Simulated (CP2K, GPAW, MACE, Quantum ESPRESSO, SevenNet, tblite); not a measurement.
# tblite runs on random packing of As25S75 (at. %) (71 atoms)

Wanted: tblite inputs and outputs for random packing of As25S75 (at. %) (71 atoms), checked against a plane-wave reference.

Calculated with tblite 0.8.0; the method is named at each step.

## Step 1: The starting structure

The cell holds 71 atoms: 18 As and 53 S. Its edges and angles: a = 12.434 Å, b = 12.434 Å, c = 12.434 Å, α = 90.0°, β = 90.0°, γ = 90.0°. 71 atoms (18 As, 53 S) packed at random in a cube at 2.63 g/cm³ and pushed apart as soft spheres; a start for melting by ab initio MD, not an equilibrated structure. Then every atom was moved at random, 0.03 Å r.m.s. a Cartesian component.

The yardstick, on the same geometry:

| Property | Result |
| --- | --- |
| method | Kohn-Sham DFT, PBE, SSSP efficiency 1.3.0 pseudopotentials, plane waves (Quantum ESPRESSO 7.5); sssp-pbe-1.3.0-efficiency, cutoffs 45/360 Ry, Γ point |
| r.m.s. force component | 0.7864 eV/Å |
| longest force | 2.733 eV/Å |
| pressure | -7.619 GPa |
| time | 6.3 min on 4 MPI ranks of Arm Neoverse V2, shared host |
| CPU time | 25 min |

## Step 2: GFN1-xTB

Method: GFN1-xTB tight binding, diagonalisation.

File run.py:

```python
import numpy as np
from ase.io import read
from tblite.ase import TBLite

atoms = read("structure.xyz")
atoms.calc = TBLite(method="GFN1-xTB", electronic_temperature=580, accuracy=1.0, max_iterations=250, mixer_damping=0.4, verbosity=1)
energy = atoms.get_potential_energy()
forces = atoms.get_forces()
print(f"energy {energy:.6f} eV")
print("forces (eV/A)")
for i, (a, f) in enumerate(zip(atoms, forces)):
    print(f"{i:4d} {a.symbol:2s} {f[0]:10.5f} {f[1]:10.5f} {f[2]:10.5f}")
stress = -atoms.get_stress(voigt=False) * 160.21766
print("stress (GPa, compression positive)")
for row in stress:
    print(" ".join(f"{x:10.4f}" for x in row))
print("charges (e)")
print(np.array2string(atoms.get_charges(), precision=4, suppress_small=True, max_line_width=110, threshold=100000))
```

File structure.xyz:

```xyz
71
Lattice="12.43350 0.00000 0.00000 0.00000 12.43350 0.00000 0.00000 0.00000 12.43350" Properties=species:S:1:pos:R:3 pbc="T T T"
As 7.26328 0.02661 3.67447
As 7.29200 6.16975 2.92573
As 11.93815 10.71333 10.27194
As 10.31819 4.47693 4.09472
As 4.84795 3.63792 5.20703
As 12.19801 1.00438 10.06430
As 10.61224 1.48854 6.83233
As 10.19510 7.91977 10.29730
As 12.06584 8.66379 12.37544
As 0.26657 8.35394 8.07133
As 10.08891 3.63804 8.10987
As 11.78746 4.52629 1.89549
As 9.67898 11.65578 3.39397
As 3.88945 9.03704 6.56253
As 1.11628 2.77628 1.77339
As 9.99529 0.59768 0.70995
As 1.34705 4.85367 4.98596
As 9.31493 10.37302 10.12236
S 1.28065 7.39097 5.10159
S 9.70708 2.88395 0.48491
S 10.78345 2.17561 2.72629
S 4.12432 5.95105 12.28442
S 1.63289 11.80337 3.75778
S 1.55008 11.05512 12.27497
S 4.26718 10.96361 0.31917
S 0.95551 3.02171 10.62617
S 6.08297 11.89936 9.42198
S 8.12902 5.82124 7.81533
S 7.79680 5.37438 0.53141
S 8.33840 1.80970 9.33967
S 11.20942 6.61761 6.14091
S 10.53665 9.70410 4.88027
S 6.26238 9.59294 11.41731
S 1.96288 3.65259 7.57262
S 3.82330 3.32061 9.70310
S 4.93983 3.62325 12.35604
S 8.00879 11.67307 0.16077
S 7.77019 1.50943 5.71904
S 3.45589 9.55452 9.60712
S 4.81127 8.23334 2.53320
S 4.98248 5.53216 3.56431
S 3.43413 11.72218 7.50623
S 5.09798 6.40276 9.48912
S 6.12263 9.05420 8.58421
S 6.68487 1.21985 11.01596
S 12.25558 1.28935 0.14995
S 5.33434 6.76494 6.17647
S 9.91659 8.17266 7.85835
S 9.31704 7.33962 1.68660
S 3.94217 2.77105 2.66761
S 8.40380 0.03444 7.56280
S 11.68239 5.50991 11.52051
S 9.76428 9.99778 0.68919
S 0.41752 1.87410 5.42026
S 6.70066 3.26355 1.80845
S 11.20955 7.56317 3.59639
[... 11 atom lines left out ...]
S 4.68556 12.21281 5.05074
S 7.71722 4.16485 9.36504
S 2.04767 7.85176 2.64784
S 5.52532 3.55312 8.03316
```

On the command line:

```bash
> OMP_NUM_THREADS=1 python run.py > output.txt
```

The log of the run:

```text
------------------------------------------------------------
  cycle        total energy    energy error   density error
------------------------------------------------------------
      1     -193.5063407221  -1.9309290E+02   8.2585952E-01
      2      111.0258060708   3.0453215E+02   2.6070155E+00
      3     -140.4144489793  -2.5144026E+02   1.0325001E+00
      4     -49.83445996188   9.0579989E+01   1.2629782E+00
      5     -185.0630955752  -1.3522864E+02   8.0587901E-01
      6     -216.8017434437  -3.1738648E+01   4.8999977E-01
      7     -229.1497683671  -1.2348025E+01   3.3124242E-01
      8     -233.8101148771  -4.6603465E+00   2.3941361E-01
      9     -230.6388704107   3.1712445E+00   2.9734551E-01
     10     -234.0289645519  -3.3900941E+00   2.1817537E-01
     11     -233.6252496301   4.0371492E-01   2.2102741E-01
     12     -235.5452971541  -1.9200475E+00   1.4934548E-01
     13     -234.9941047187   5.5119244E-01   1.7012938E-01
     14     -235.9749301499  -9.8082543E-01   1.1343351E-01
     15     -236.3644332533  -3.8950310E-01   8.7772773E-02
     16     -236.7133440987  -3.4891085E-01   6.5070376E-02
     17     -236.8215591097  -1.0821501E-01   4.8062040E-02
     18     -236.8571956443  -3.5636535E-02   4.5766107E-02
     19     -236.8730236207  -1.5827976E-02   4.0187878E-02
     20     -236.9500243516  -7.7000731E-02   2.2091799E-02
     21     -236.9658728461  -1.5848495E-02   1.4771225E-02
     22     -236.9724490451  -6.5761989E-03   1.0765608E-02
     23     -236.9728185667  -3.6952162E-04   9.3375213E-03
     24     -236.9764254564  -3.6068897E-03   6.5257882E-03
[...]
37     -236.9785757260  -2.6748579E-06   1.5610238E-04
     38     -236.9785765228  -7.9684759E-07   1.1048625E-04
     39     -236.9785767891  -2.6622888E-07   8.9272223E-05
     40     -236.9785771380  -3.4889953E-07   5.5837272E-05
     41     -236.9785771969  -5.8968396E-08   4.0039120E-05
     42     -236.9785772588  -6.1866132E-08   2.9711923E-05
     43     -236.9785772923  -3.3501749E-08   2.0524669E-05
     44     -236.9785773090  -1.6660437E-08   1.2746432E-05
------------------------------------------------------------
energy -6448.515547 eV
forces (eV/A)
   0 As   -1.53685    0.70134    2.30081
   1 As   -0.07634   -0.92277   -2.20106
   2 As    0.27626   -1.21128    0.54389
   3 As    0.41700   -0.49646   -0.76355
   4 As   -0.04211    0.24302   -1.76419
   5 As    2.47653    1.10142    0.26773
   6 As    0.67892    0.81310   -0.37687
   7 As    0.11122    1.25443   -0.90043
   8 As    0.50127    0.86565   -1.27641
   9 As   -1.83591    0.84184   -1.16106
  10 As   -1.32178   -0.42999    0.24133
  11 As   -0.63557   -0.95060   -0.16851
  12 As    1.98563   -1.43053    0.87564
  13 As    2.07333   -1.73319    2.30773
  14 As   -0.57213   -0.71525    0.07094
  15 As    0.04441    1.00243    0.77279
  16 As   -0.31129    0.64599    1.60662
  17 As    0.65851   -0.95233    0.81779
  18 S     0.56469   -1.16795   -2.71278
  19 S     0.12722   -0.16596    1.20354
  20 S     0.12738    1.52097   -0.34976
  21 S     1.07043   -2.56426   -1.96847
  22 S    -1.15648    0.10082    0.92336
  23 S     0.15058   -1.71663   -0.41444
[...]
63 S    -0.50549   -0.60953   -0.51883
  64 S     0.74854   -1.15230   -0.30459
  65 S     1.93008   -1.41562   -0.13443
  66 S    -0.07451    0.35191   -1.47259
  67 S     0.68475    0.51640   -0.29153
  68 S     0.29178    1.23776   -2.90828
  69 S     1.98834   -0.20586    2.41499
  70 S    -1.84792   -0.92982    1.70509
stress (GPa, compression positive)
  -16.2340    -0.5275     0.6273
   -0.5275   -16.6205    -0.5842
    0.6273    -0.5842   -17.2298
charges (e)
[ 0.1293  0.1562  0.091   0.1173  0.1412  0.1184  0.1019  0.1149  0.1279  0.134   0.112   0.1182  0.1225
  0.1616  0.1377  0.1398  0.1261  0.1008 -0.0171 -0.0837 -0.03   -0.0348 -0.083  -0.1023  0.0068 -0.0511
 -0.0452 -0.0751 -0.0572 -0.0101 -0.0828 -0.0437 -0.0464  0.0185  0.0194  0.0245 -0.0378 -0.0523 -0.0961
 -0.0815 -0.0381  0.0445 -0.061   0.0003  0.0118 -0.0643 -0.0809 -0.0348 -0.0875 -0.071  -0.0181 -0.1088
 -0.031  -0.1699 -0.0155 -0.0119  0.0133 -0.0336 -0.0226 -0.0383 -0.124  -0.0297 -0.0259 -0.0221 -0.1086
  0.0078 -0.0562 -0.0836  0.0458 -0.0626 -0.0132]
```

Banners, paths, timers and routine set-up lines are dropped from the logs unmarked, and long logs keep their key lines alone; longer cuts are marked.

Compared with the plane-wave run:

```yaml
r_m_s_force_component: 1.243 eV/Å
r_m_s_difference_of_force_components: 566.5 meV/Å
longest_difference_of_force_vectors: 1995 meV/Å
force_difference_over_r_m_s_force: 72.03 %
slope_of_forces_against_the_reference_s: 1.49
correlation_of_force_components: 0.9426
pressure: -16.69 GPa
pressure_difference: -9.076 GPa
```

Length of the force difference by element (eV/Å):

```
element  atoms  mean  most
     As     18  0.85   1.8
      S     53  0.91   2.0
```

A closer look about As6, which has 3 bonded neighbours where the commonest count for As is 2: 10 atoms, nearest first, numbered in the order of the input, with positions taken from that point.

```
atom      x      y      z  distance (Å)  bonds  Mulliken charge (e)     Fx     Fy  Fz (eV/Å)
 As6   0.00   0.00   0.00          0.00      3                 0.12   2.48   1.10       0.27
 S26   1.19   2.02   0.56          2.41      1                -0.05  -0.39   0.03      -1.27
 S46   0.06   0.28   2.52          2.54      3                -0.06   0.66   0.03      -1.09
 S64   2.40   0.02  -1.19          2.68      1                -0.02  -0.51  -0.61      -0.52
 As3  -0.26  -2.72   0.21          2.74      1                 0.09   0.28  -1.21       0.54
 As7  -1.59   0.48  -3.23          3.63      2                 0.10   0.68   0.81      -0.38
 S24   1.79  -2.38   2.21          3.71      0                -0.10   0.15  -1.72      -0.41
As16  -2.20  -0.41   3.08          3.81      4                 0.14   0.04   1.00       0.77
As11  -2.11   2.63  -1.95          3.90      1                 0.11  -1.32  -0.43       0.24
 S30  -3.86   0.81  -0.72          4.01      0                -0.01  -0.79  -0.32      -0.35
```

Atoms are counted from 1 here, from 0 in the log.

Forces lie 72 % from the reference's.

## Step 3: Dynamics at 900 K (GFN1-xTB)

Method: GFN1-xTB tight binding, diagonalisation.

File run.py:

```python
import numpy as np
from ase.io import read
from ase import units
from ase.md.langevin import Langevin
from ase.md.velocitydistribution import MaxwellBoltzmannDistribution
from tblite.ase import TBLite

atoms = read("structure.xyz")
atoms.calc = TBLite(method="GFN1-xTB", electronic_temperature=580, accuracy=1.0, max_iterations=250, mixer_damping=0.4, verbosity=0)
MaxwellBoltzmannDistribution(atoms, temperature_K=900, rng=np.random.default_rng(874))
dyn = Langevin(atoms, 2.0 * units.fs, temperature_K=900, friction=0.01 / units.fs, trajectory="path.traj", logfile="-", rng=np.random.default_rng(874 + 1000))
dyn.run(150)
print("finished")
```

structure.xyz is that of step 2.

On the command line:

```bash
> OMP_NUM_THREADS=2 python run.py > output.txt
```

The log of the run:

```text
  MaxwellBoltzmannDistribution(atoms, temperature_K=900, rng=np.random.default_rng(874))
  warnings.warn(msg, FutureWarning)
Time[ps]      Etot[eV]     Epot[eV]     Ekin[eV]    T[K]
0.0000       -6440.5909   -6448.5155       7.9246   863.5
0.0020       -6440.6675   -6448.8551       8.1877   892.1
0.0040       -6440.4646   -6449.5779       9.1133   993.0
0.0060       -6440.4370   -6450.6822      10.2452  1116.3
0.0080       -6440.0897   -6452.1688      12.0791  1316.2
0.0100       -6439.7976   -6454.0973      14.2997  1558.1
0.0120       -6440.4045   -6456.3959      15.9914  1742.5
0.0140       -6440.9805   -6458.9911      18.0107  1962.5
0.0160       -6441.8282   -6461.7908      19.9626  2175.2
0.0180       -6441.9514   -6464.8133      22.8619  2491.1
0.0200       -6442.5188   -6467.9973      25.4786  2776.2
0.0220       -6443.2943   -6471.2347      27.9405  3044.5
0.0240       -6443.9230   -6474.4964      30.5734  3331.4
0.0260       -6444.7708   -6477.5937      32.8229  3576.5
0.0280       -6445.8403   -6480.3196      34.4793  3757.0
0.0300       -6447.3612   -6482.4110      35.0499  3819.1
0.0320       -6448.7122   -6483.9466      35.2344  3839.2
0.0340       -6449.7497   -6485.4573      35.7076  3890.8
0.0360       -6450.6139   -6487.0639      36.4500  3971.7
0.0380       -6451.7423   -6488.3101      36.5678  3984.5
0.0400       -6452.8455   -6488.8336      35.9880  3921.4
0.0420       -6453.9988   -6488.6362      34.6374  3774.2
0.0440       -6455.0539   -6487.9713      32.9174  3586.8
0.0460       -6456.1020   -6487.3069      31.2049  3400.2
[...]
0.2860       -6509.5529   -6522.5273      12.9744  1413.7
0.2880       -6509.8089   -6522.7103      12.9014  1405.8
0.2900       -6509.8374   -6522.7796      12.9422  1410.2
0.2920       -6509.7916   -6522.7676      12.9761  1413.9
0.2940       -6510.2726   -6522.6983      12.4257  1353.9
0.2960       -6510.2679   -6522.6620      12.3941  1350.5
0.2980       -6510.7630   -6522.6722      11.9092  1297.7
0.3000       -6510.7202   -6522.7307      12.0105  1308.7
finished
```

Rows from the run:

```
time (fs)  T (K)  potential (meV/atom)
      0.0    863                   0.0
     20.0   2776                -274.4
     40.0   3921                -567.9
     60.0   3250                -629.0
     80.0   2711                -689.0
    100.0   2590                -748.9
    120.0   2314                -797.5
    140.0   1908                -828.6
    160.0   1764                -839.0
    180.0   1885                -908.1
    200.0   1753                -928.6
    220.0   1731                -959.2
    240.0   1420                -953.9
    260.0   1411                -990.1
    280.0   1481               -1026.9
    300.0   1309               -1045.3
```

Mean square displacement from the first frame to the last: As 1.3 Å², S 3.2 Å².

Table of mean square displacement by time lag:

```
time lag (fs)  As (Å²)  S (Å²)
          2.0   2.4e-4  6.9e-4
          8.0  0.00385  0.0109
         14.0   0.0116  0.0326
         20.0   0.0230  0.0637
         26.0   0.0374   0.102
         32.0   0.0544   0.145
         38.0   0.0732   0.192
         44.0   0.0935   0.240
         50.0    0.115   0.290
         56.0    0.138   0.341
         62.0    0.161   0.394
         68.0    0.186   0.449
         76.0    0.221   0.526
         82.0    0.248   0.586
         88.0    0.276   0.649
         94.0    0.304   0.715
        100.0    0.333   0.782
        106.0    0.361   0.850
        112.0    0.389   0.918
        118.0    0.417   0.986
        124.0    0.444    1.05
        130.0    0.470    1.12
        136.0    0.496    1.18
        142.0    0.522    1.24
        150.0    0.556    1.33
```

## Step 4: Local order late in the run (GFN1-xTB)

The g(r) is a mean over frames of the second half; bonds, counts and rings are those of the last frame.

Density 2.63 g/cm³, 27.07 Å³ an atom.

Mean of 14 frames. g(r), total and by pair (bins of 0.1 Å):

```
r (Å)  total   S-S  S-As  As-As
 1.75   0.01  0.02  0.00   0.00
 1.85   0.19  0.25  0.13   0.00
 1.95   0.78  0.83  0.84   0.00
 2.05   1.87  1.99  2.01   0.00
 2.15   1.90  1.65  2.59   0.00
 2.25   1.65  1.22  2.55   0.13
 2.35   1.38  0.77  2.30   1.21
 2.45   0.91  0.59  1.19   2.01
 2.55   0.89  0.49  1.13   3.00
 2.65   0.72  0.51  0.92   1.42
 2.75   0.78  0.79  0.78   0.72
 2.85   0.56  0.48  0.73   0.33
 2.95   0.66  0.69  0.50   1.40
 3.05   0.80  0.82  0.68   1.31
 3.15   0.98  1.14  0.73   1.09
 3.25   0.87  1.01  0.72   0.51
 3.35   1.20  1.55  0.77   0.78
 3.45   1.13  1.46  0.74   0.57
 3.55   1.22  1.51  0.93   0.48
 3.65   1.22  1.54  0.84   0.71
 3.75   1.10  1.36  0.79   0.67
 3.85   1.02  1.27  0.70   0.73
 3.95   1.00  0.98  0.99   1.12
 4.05   0.99  0.99  0.89   1.52
 4.15   0.95  0.98  0.96   0.70
 4.25   0.96  0.93  0.97   1.27
 4.35   1.11  1.06  1.01   2.14
 4.45   0.96  0.89  1.01   1.20
 4.55   0.94  0.82  1.13   0.75
 4.65   0.91  0.81  1.09   0.78
 4.75   1.04  1.00  1.14   0.78
 4.85   0.96  0.99  0.92   0.89
 4.95   1.01  1.02  0.97   1.24
 5.05   1.04  0.99  1.03   1.43
 5.15   1.00  1.06  0.90   1.09
 5.25   1.01  1.05  0.86   1.49
 5.35   0.92  0.91  0.94   0.87
 5.45   0.97  0.91  1.10   0.84
 5.55   0.96  0.95  1.05   0.55
 5.65   0.90  1.02  0.79   0.61
 5.75   0.91  0.93  0.88   0.83
 5.85   0.97  0.94  0.99   1.06
 5.95   0.98  0.93  1.02   1.14
 6.05   0.89  0.87  0.96   0.68
```

Bonds by pair of elements; cutoffs follow the first minimum of g(r), held within bounds set by covalent radii, and pairs that aren't listed don't count as bonded:

```
pair A-B  cutoff (Å)  bonds  mean length (Å)  spread (Å)  shortest (Å)  B about A  A about B
     S-S        2.37     27             2.11       0.128          1.89       1.02       1.02
    S-As        2.68     43             2.25       0.179          1.93      0.811       2.39
   As-As        2.69      5             2.45       0.075          2.39      0.556      0.556
```

How many atoms have how many bonded neighbours:

```
element  mean   1   2   3  4
     As  2.94   0   4  11  3
      S  1.83  13  36   4  0
```

Rings of the network by King's shortest-path rule, up to 12 atoms, one path for each pair of neighbours; H, halogens, alkali and alkaline-earth atoms are left out, and the last column divides by all other atoms, bonded or not:

```
ring size (atoms)  rings  per network atom
                3      2             0.028
                4      2             0.028
```

## Step 5: What came out

| Quantity | Value |
| --- | --- |
| force difference from the reference | tblite GFN1-xTB, 72 % |
| mean temperature, second half (GFN1-xTB) | 1625 K |

What this shows: Tight binding differs by 72 % (tblite GFN1-xTB); it is another model, with fitted parameters of its own, and the xTB methods hold dispersion. tblite GFN1-xTB, at 72 %: too far off to be of use; its pressure misses by -9.1 GPa. The trajectory (GFN1-xTB): over the second half of 300 fs the temperature averages 1625 K, falling from about 1805 to 1394 K (means over the first and last quarter of that half). From first frame to last S has the largest mean square displacement, 3.2 Å² at the end; the farthest move is 3.49 Å. The run spans 0.30 ps, too short for its means to be equilibrium values. Rings of 3 and 4 atoms are the most common (50 % each of those counted); sizes run from 3 to 4. Periodic xTB results under one method name differ between programs and library versions. The reference's pressure holds the uncorrected Pulay stress of its 45 Ry basis, so small pressure differences, and their order, may be the reference's own error. The reference's pressure of -7.6 GPa belongs to a cell and atoms that aren't relaxed at this level. The electronic-structure runs sample only Γ, in a cell whose shortest periodic width is 12 Å, which is coarse for a cell with partly filled levels.

[Also dropped from logs without a mark: logging warnings of Python, and SIESTA's first energy breakdown and zero terms.]

[Logs are printed without paths, hosts, clocks, repeated set-up lines and the standing remarks that a program may print on its own settings, such as how far it seeks lower states.]

[Hosts, paths, dates, database ids (printed as entryN), source tags and the programs' standing remarks are cut or masked in the printed files.]
